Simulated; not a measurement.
**(PbS)1(AgBr)3 [001] superlattice, started as rocksalt type: phonon inputs changed**

Which inputs matter for the phonons of (PbS)1(AgBr)3 [001] superlattice, started as rocksalt type, and which break the run?

Program: an electronic-structure code. Level of theory: DFT LDA, scalar-relativistic, plane waves, PAW. Results are calculated unless marked as measured.

The structure was built from a prototype and need not be the compound's stable phase.

### 1. Set-up

It takes space group P4/mmm (No. 123, tetragonal). The conventional cell has a = 4.022 Å, b = 4.022 Å, c = 11.208 Å, α = 90.00°, β = 90.00°, γ = 90.00°. Nearest to Ag lie 1 S at 2.57 Å and 5 Br at 2.87 to 3.03 Å. Nearest to Ag lie 6 Br at 2.63 to 2.84 Å. Nearest to Br lie 5 Ag at 2.63 to 2.87 Å and 1 Pb at 2.97 Å. Nearest to Br lie 6 Ag at 2.84 to 3.03 Å. Pb has 4 S at 2.84 Å and 2 Br at 2.97 Å nearest. S has 2 Ag at 2.57 Å and 4 Pb at 2.84 Å nearest. Farther neighbours and most contacts between anions are not listed.

Structure file:

```cif
data_structure
_symmetry_space_group_name_H-M 'P4/mmm'
_symmetry_Int_Tables_number 123
_cell_length_a 4.0223
_cell_length_b 4.0223
_cell_length_c 11.2082
_cell_angle_alpha 90.000
_cell_angle_beta 90.000
_cell_angle_gamma 90.000
_cell_volume 181.34
loop_
_atom_site_label
_atom_site_type_symbol
_atom_site_symmetry_multiplicity
_atom_site_Wyckoff_symbol
_atom_site_fract_x
_atom_site_fract_y
_atom_site_fract_z
_atom_site_occupancy
Ag1 Ag 2 h 0.50000 0.50000 0.22954 1
Ag2 Ag 1 b 0.00000 0.00000 0.50000 1
Br1 Br 2 g 0.00000 0.00000 0.26492 1
Br2 Br 1 d 0.50000 0.50000 0.50000 1
Pb1 Pb 1 a 0.00000 0.00000 0.00000 1
S1 S 1 c 0.50000 0.50000 0.00000 1
```

### 2. Linear response at the zone centre

The cell comes from relaxations at this level that are not shown. The zone centre is the only wavevector solved here; it holds the modes that light can see, as far as symmetry allows. No field response is asked, since the mesh shows no gap.

File input.yaml:

```yaml
crystal:
  lattice:
    - [2.8442231338, 2.8442231338, 0.0]
    - [-2.8442231338, 2.8442231338, 0.0]
    - [0.0, 0.0, 11.2082140697]
  atoms:
    - { symbol: Ag, position: [0.5, 0.5, 0.2295367755] }
    - { symbol: Ag, position: [0.0, 0.0, 0.5] }
    - { symbol: Ag, position: [0.5, 0.5, 0.7704632245] }
    - { symbol: Br, position: [1.0, 0.0, 0.2649150142] }
    - { symbol: Br, position: [0.5, 0.5, 0.5] }
    - { symbol: Br, position: [1.0, 0.0, 0.7350849858] }
    - { symbol: Pb, position: [0.0, 0.0, 0.0] }
    - { symbol: S, position: [0.5, 0.5, 0.0] }
kpoints:
  mp_grid: { grid: [8, 8, 4] }
hamiltonian:
  xc: lda
scf:
  occupations: { method: methfessel_paxton, width: 0.15 }
output:
  eigenvalues: true
phonons:
  method: dfpt
```

Run with:

```console
$ dft run input.yaml --threads 8 --pin off --max-ram 14336MiB --backend cpu --events-out ev --progress --plain --runs-dir out
```

Numbers of over 12 decimals in the logs are rounded to 6 here.

Log:

```text
zone centre: on kpoints.mp_grid the ground state, and the responses unless they are solved on pairs of k-points, stand on 63 of the mesh's 256 k-points, reduced under 4 symmetry operations, with k and −k counted as one. Each operation leaves every solved displacement unchanged or reverses it
Engine: dft, x86_64-unknown-linux-gnu
Pseudopotentials: kind: paw
Pseudopotential: Ag, paw, valence charge 19, recommended cutoff 420 eV (normal), Ag.paw
Pseudopotential: Br, paw, valence charge 7, recommended cutoff 420 eV (normal), Br.paw
Pseudopotential: Pb, paw, valence charge 14, recommended cutoff 420 eV (normal), Pb.paw
Pseudopotential: S, paw, valence charge 6, recommended cutoff 420 eV (normal), S.paw
Functional definition: SPW92
  exchange = slater_x
  correlation = pw_c
Crystal: 8 atoms, lattice volume = 181.340 Å³
Basis set: ecut = 420 eV, 3541 PW (Γ), exchange–correlation on 54×54×150 points (8 copies of the dense FFT grid, shifted against one another)
Bands: 59, of which v1, the nominal top of the filled ones, is band 49 counted from 1 (48 counted from 0)
Symmetry: 16 space group operations
k-points: 63 of 256 (irreducible under 4 space group operations, time reversal used)
Non-local potential: Ag, projectors of the file, l = 0: 3, l = 1: 2, l = 2: 2, l = 3: 1
Non-local potential: Br, projectors of the file, l = 0: 2, l = 1: 2, l = 2: 2
Non-local potential: Pb, projectors of the file, l = 0: 2, l = 1: 2, l = 2: 2, l = 3: 2
Non-local potential: S, projectors of the file, l = 0: 2, l = 1: 2, l = 2: 2
PAW form: soft (Blöchl's): semilocal exchange-correlation on the pseudo side does not see the compensation charge
PAW frozen core: Ag, regenerated for the run's functional, and the local potential with it (the file was generated under x = pbe(κ = 0.804, μ = 0.219515), c = pbe(β = 0.066725))
PAW frozen core: Br, regenerated for the run's functional, and the local potential with it (the file was generated under x = pbe(κ = 0.804, μ = 0.219515), c = pbe(β = 0.066725))
PAW frozen core: Pb, regenerated for the run's functional, and the local potential with it (the file was generated under x = pbe(κ = 0.804, μ = 0.219515), c = pbe(β = 0.066725))
PAW frozen core: S, regenerated for the run's functional, and the local potential with it (the file was generated under x = pbe(κ = 0.804, μ = 0.219515), c = pbe(β = 0.066725))
PAW one-centre angular grid: Ag, 590 points (default); XC on 64 Gauss nodes
PAW one-centre angular grid: Br, 110 points (default); XC on 64 Gauss nodes
PAW one-centre angular grid: Pb, 590 points (default); XC on 64 Gauss nodes
PAW one-centre angular grid: S, 110 points (default); XC on 64 Gauss nodes
Initial density: superposition of atomic densities (neutral atoms: chi_scale 0, normalization atom), corrected by the library's trained network
Initial wavefunctions: pseudopotential atomic-orbital guess
Functional: x = slater, c = lda
SCF iter   1: F=—  HF=-42930.325329 eV  |F-HF|=—  |Δ(HF+E_count)|=         —  Δρ=8.70e-3  dr2=1.28e-1  ethr=1.77e-3  ⟨swp⟩=7.9  Hψ=15572  notcnv=0  defer=1
preconditioner: auto → Resta (q_TF=auto, 2.462 Å⁻¹)  ε∞=5.9  [insulator: Δε(μ)=0.284 eV  Ē_g=10.754 eV  σ=0.150 eV  W_gap=0.52  n_scr=48 (ndim 8)  ℏωp=23.7 eV  f_vac=0.007  D(μ)=0.13/eV (n_scr^D=0)  ε∞_Penn≈5.9]
SCF iter   2: F=—  HF=-42930.295449 eV  |F-HF|=—  |Δ(HF+E_count)|=   2.99e-2  S|Δr|=    0.00e0  Δρ=3.32e-3  dr2=1.39e-2  ethr=1.30e-4  ⟨swp⟩=2.0  Hψ=6061  notcnv=0  defer=1
SCF iter   3: F=—  HF=-42930.291822 eV  |F-HF|=—  |Δ(HF+E_count)|=   3.63e-3  S|Δr|=    0.00e0  Δρ=1.43e-3  dr2=2.92e-3  ethr=1.42e-5  ⟨swp⟩=1.9  Hψ=3936  notcnv=0  defer=1
SCF iter   4: F=—  HF=-42930.291006 eV  |F-HF|=—  |Δ(HF+E_count)|=   8.15e-4  S|Δr|=    0.00e0  Δρ=2.10e-4  dr2=7.97e-5  ethr=2.98e-6  ⟨swp⟩=2.1  Hψ=5281  notcnv=0  defer=1
SCF iter   5: F=—  HF=-42930.291020 eV  |F-HF|=—  |Δ(HF+E_count)|=   1.42e-5  S|Δr|=    0.00e0  Δρ=6.89e-5  dr2=1.19e-5  ethr=8.13e-8  ⟨swp⟩=2.0  Hψ=5432  notcnv=0  defer=1
SCF iter   6: F=—  HF=-42930.291021 eV  |F-HF|=—  |Δ(HF+E_count)|=   8.31e-7  S|Δr|=    0.00e0  Δρ=2.58e-5  dr2=1.43e-6  ethr=1.22e-8  ⟨swp⟩=2.0  Hψ=5989  notcnv=0  defer=1
SCF iter   7: F=—  HF=-42930.291045 eV  |F-HF|=—  |Δ(HF+E_count)|=   2.36e-5  S|Δr|=    0.00e0  Δρ=1.15e-5  dr2=2.20e-7  ethr=1.46e-9  ⟨swp⟩=2.0  Hψ=6388  notcnv=0  defer=1
SCF iter   8: F=—  HF=-42930.291045 eV  |F-HF|=—  |Δ(HF+E_count)|=   4.61e-8  S|Δr|=    0.00e0  Δρ=2.55e-6  dr2=1.44e-8  ethr=2.24e-10  ⟨swp⟩=2.0  Hψ=5997  notcnv=0  defer=1
SCF iter   9: F=—  HF=-42930.291045 eV  |F-HF|=—  |Δ(HF+E_count)|=   1.70e-9  S|Δr|=    0.00e0  Δρ=6.68e-7  dr2=9.45e-10  ethr=1.47e-11  ⟨swp⟩=2.0  Hψ=5998  notcnv=0  defer=1
SCF iter  10: F=—  HF=-42930.291045 eV  |F-HF|=—  |Δ(HF+E_count)|=  7.28e-11  S|Δr|=    0.00e0  Δρ=1.50e-7  dr2=6.58e-11  ethr=1.00e-12  ⟨swp⟩=2.0  Hψ=5302  notcnv=0  defer=1
SCF iter  11: F=-42930.291045 eV  HF=-42930.291045 eV  |F-HF|=7.28e-12  |Δ(HF+E_count)|=  7.28e-12  S|Δr|=    0.00e0  Δρ=6.00e-8  dr2=9.52e-12  ethr=1.00e-12  ⟨swp⟩=13.0  Hψ=21749  notcnv=0
SCF 1 converged in 11 iterations: F = -42930.291045 eV  dr2 = 9.52e-12
  greatest PAW one-centre occupation: 1.002 electrons in one spin orbital (limit 2), on the Ag atom at site 2 (counted from 0), in its partial waves of l = 0
DFPT response loops at Γ: preconditioner auto → Kerker (q_TF=auto, 2.462 Å⁻¹) (partly filled bands, converged f_vac=0.005); β = 1.00, the filter's whole step (`scf.mixing.beta` (0.50) is not read by the response loops under this deck's `scf.mixing.preconditioner`; to damp them name `kerker` or `kerker_dos`, under which they read `scf.mixing.beta`, and type it under 1.00, their step now; both keys bind the ground state too); Broyden in place of MSR1
SCF converged after 11 iterations
Stability not checked: this state was not tested for a lower state beside it, because cold or Methfessel-Paxton smearing, or corrected tetrahedra, fill the levels in a way that the test cannot read (fill_not_monotonic; see scf.lower_state_search)
Free energy (F): -42930.291045 eV
Harris-Foulkes:  -42930.291045 eV  (|F-HF|=7.28e-12)
Internal energy: -42930.291027 eV  (E = F + TS)
E sigma→0 (E₀):  -42930.291040 eV
Entropy (-TS):   -0.000018 eV (-0.002 meV/atom)
Fermi energy:    9.616712 eV
--- Per-component energies (eV) ---
  E_band       = -1093.250204
  E_kinetic    = 2384.558642
  E_local      = -11097.881350  (includes V_loc(G=0)·N_el)
  E_nonlocal   = 868.208332
  E_hartree    = 4807.759279
  E_xc         = -1647.698498
  E_vxc        = -1236.498200  (∫ρ·V_xc dr)
  E_paw        = -28470.939815  (= ΣΔE_a)
  E_vpaw       = -1627.156774  (= ΣTr[D̂ρ^β])
  E_aug_tail   = 0.000845  (compensation charges beyond the density's cutoff)
  E_ewald      = -9777.167902
  E_core_change = 2.869440  (= ΣΔE_core)
  E_smearing   = -0.000018  (= −TS)
  E_closure    = -0.000000  (closes the sum)
  Σ components = -42930.291045   (vs F -42930.291045, Δ=0.00e0)
--- Band table (eV; the first three rows and the last of 63) ---
  k-point 0: bands = [... 45 lower, 7.1721, 7.1721, 7.1812, 7.4875, 9.5265, 11.6435, 11.8854, 12.7672, ... 6 higher]
  k-point 1: bands = [... 45 lower, 6.9997, 7.2147, 7.2147, 7.4594, 9.8790, 10.9292, 11.7381, 13.3246, ... 6 higher]
  k-point 2: bands = [... 45 lower, 6.8824, 7.2487, 7.2487, 7.4419, 10.5939, 10.6352, 10.8700, 13.9658, ... 6 higher]
  k-point 62: bands = [... 45 lower, 6.6710, 6.7842, 6.8892, 7.2709, 10.7330, 11.0950, 11.2342, 14.2207, ... 6 higher]
--- Phonons (Γ-DFPT): 12 representative perturbations + reference, on 63 of 256 k-points (Σ response iterations 41) ---
  k mesh reduced under 4 symmetry operations, with k and −k counted as one. Each operation leaves every solved displacement unchanged or reverses it
  ASR residual: 5.695e-5 → 0.000e0 eV/Å²; symmetrization residual: 8.362e-6 eV/Å²
  ASR residual per site (eV/Å²): 2.47e-5 8.85e-6 2.47e-5 5.69e-5 3.72e-5 5.69e-5 8.25e-6 4.34e-5
  Γ frequencies (cm⁻¹): 0.00 0.00 0.00 12.12 19.69 19.69 28.47 28.47 29.69 29.69 63.82 67.58 67.58 77.96 81.37 81.37 101.12 101.12 110.26 127.72 127.72 152.59 167.40 207.70
  non-analytic LO–TO correction: not included (Born effective charges unavailable; polar crystals: no LO–TO splitting at Γ)
```

Wall time 67 s (8 threads of Intel Xeon 6975P-C (Granite Rapids), shared host); peak memory 2.4 GiB.

This step gave:

* volume per atom: 22.67 Å³
* gap on the k-mesh: 0 eV
* sum-rule residual before enforcement: 5.69e-5 eV/Å²
* point group: 4/mmm
* highest optical mode at the zone centre (no LO-TO term): 207.7 cm⁻¹
* lowest optical zone-centre mode: 12.12 cm⁻¹

Patterns of degenerate modes are one choice out of their space. The modes at Γ (shares of kinetic energy by element, %):

| mode | frequency (cm⁻¹) | symmetry | Ag % | Br % | Pb % | S % |
| --- | --- | --- | --- | --- | --- | --- |
| 1 | 0.0 | acoustic | 40 | 30 | 26 | 4 |
| 2 | 0.0 | acoustic | 40 | 30 | 26 | 4 |
| 3 | 0.0 | acoustic | 40 | 30 | 26 | 4 |
| 4 | 12.1 | A2u | 65 | 28 | 3 | 3 |
| 5 | 19.7 | Eu | 29 | 8 | 55 | 8 |
| 6 | 19.7 | Eu | 29 | 8 | 55 | 8 |
| 7 | 28.5 | Eg | 72 | 28 | 0 | 0 |
| 8 | 28.5 | Eg | 72 | 28 | 0 | 0 |
| 9 | 29.7 | Eu | 74 | 20 | 6 | 1 |
| 10 | 29.7 | Eu | 74 | 20 | 6 | 1 |
| 11 | 63.8 | A2u | 6 | 57 | 37 | 0 |
| 12 | 67.6 | Eu | 37 | 56 | 3 | 5 |
| 13 | 67.6 | Eu | 37 | 56 | 3 | 5 |
| 14 | 78.0 | A1g | 100 | 0 | 0 | 0 |
| 15 | 81.4 | Eg | 28 | 72 | 0 | 0 |
| 16 | 81.4 | Eg | 28 | 72 | 0 | 0 |
| 17 | 101.1 | Eu | 17 | 79 | 0 | 3 |
| 18 | 101.1 | Eu | 17 | 79 | 0 | 3 |
| 19 | 110.3 | A2u | 51 | 19 | 29 | 0 |
| 20 | 127.7 | Eu | 3 | 7 | 10 | 80 |
| 21 | 127.7 | Eu | 3 | 7 | 10 | 80 |
| 22 | 152.6 | A1g | 0 | 100 | 0 | 0 |
| 23 | 167.4 | A2u | 29 | 62 | 5 | 3 |
| 24 | 207.7 | A2u | 8 | 3 | 0 | 89 |

Displacements in mode 4 (12.1 cm⁻¹), the largest set to 1:
```
Ag1  0.00  0.00  1.00
Ag2  0.00  0.00 -0.38
Ag3  0.00  0.00  1.00
Br4  0.00  0.00 -0.48
Br5  0.00  0.00 -0.89
Br6  0.00  0.00 -0.48
Pb7  0.00  0.00 -0.22
S8   0.00  0.00  0.60
```

Displacements in mode 16 (81.4 cm⁻¹), the largest set to 1:
```
Ag1 -0.01 -0.54  0.00
Ag2  0.00  0.00  0.00
Ag3  0.01  0.54  0.00
Br4  0.01  1.00  0.00
Br5  0.00  0.00  0.00
Br6 -0.01 -1.00  0.00
Pb7  0.00  0.00  0.00
S8   0.00  0.00  0.00
```

Before it was imposed, the acoustic sum rule was missed by 5.7e-5 eV/Å². Small misses are needed for a sound result but don't prove that mesh and cutoff are converged. The lowest optical mode is real, 12.1 cm⁻¹.

### 3. Test: a key typed from memory

The change under test: a key typed from memory. Against the base run the input also has a cap on SCF iterations.

Edit input.yaml of step 2 so:

```diff
@@ -20,2 +20,3 @@
   occupations: { method: methfessel_paxton, width: 0.15 }
+  max_iter: 70
 output:
@@ -24 +25,2 @@
   method: dfpt
+  nq: [2, 2, 2]
```

Log:

```text
Error: YAML parse error: error: line 26 column 3: unknown field `nq`, expected one of method, supercell, amplitude, qpath, qmesh, interpolated_qmesh, qpoints, eigenvectors, temperatures, dr2_threshold, exx_dynamical_matrix_threshold, symmetry_images, mixed_precision, dielectric, raman, dynamical_quadrupoles, non_analytic_term, field_mesh, carrier_screening, isolated, response_accuracy, lo_to_directions, rigid_motions [...]
  --> <input>:26:3
   |
24 | phonons:
25 |   method: dfpt
26 |   nq: [2, 2, 2]
   |   ^ unknown field `nq`, expected one of method, supercell, amplitude, qpath, qmesh, interpolated_qmesh, qpoints, eigenvectors, temperatures, dr2_threshold, exx_dynamical_matrix_threshold, symmetry_images, mixed_precision, dielectric, raman, dynamical_quadrupoles, non_analytic_term, field_mesh, carrier_screening, isolated, response_accuracy, lo_to_directions, rigid_motions, displaced_sites, displacement_patterns, masses, electron_phonon_deformation_potentials, third_order, lattice_thermal_conductivity, electrical_resistivity, superconductivity, electron_phonon_force_constants, electron_occupations, carrier_mobility, self_consistent, thermal_expansion, commensurate_couplings
```

Run time: 0.83 s. Hardware: 8 threads; peak memory 0.03 GiB.

The program refused the input before any cycle.

The program's message: “Error: YAML parse error: error: line 26 column 3: unknown field `nq`, expected one of method, supercell, amplitude, qpath, qmesh, interpolated_qmesh, qpoints, eigenvectors, temperatures, dr2_threshold …”

A key was misspelt on purpose.

(Continued in part 2 of 2.)

[Logs are printed without paths, hosts, clocks, repeated set-up lines and the standing remarks that a program may print on its own settings, such as how far it seeks lower states.]

[Hosts, paths, dates, database ids (printed as entryN), source tags and the programs' standing remarks are cut or masked in the printed files.]
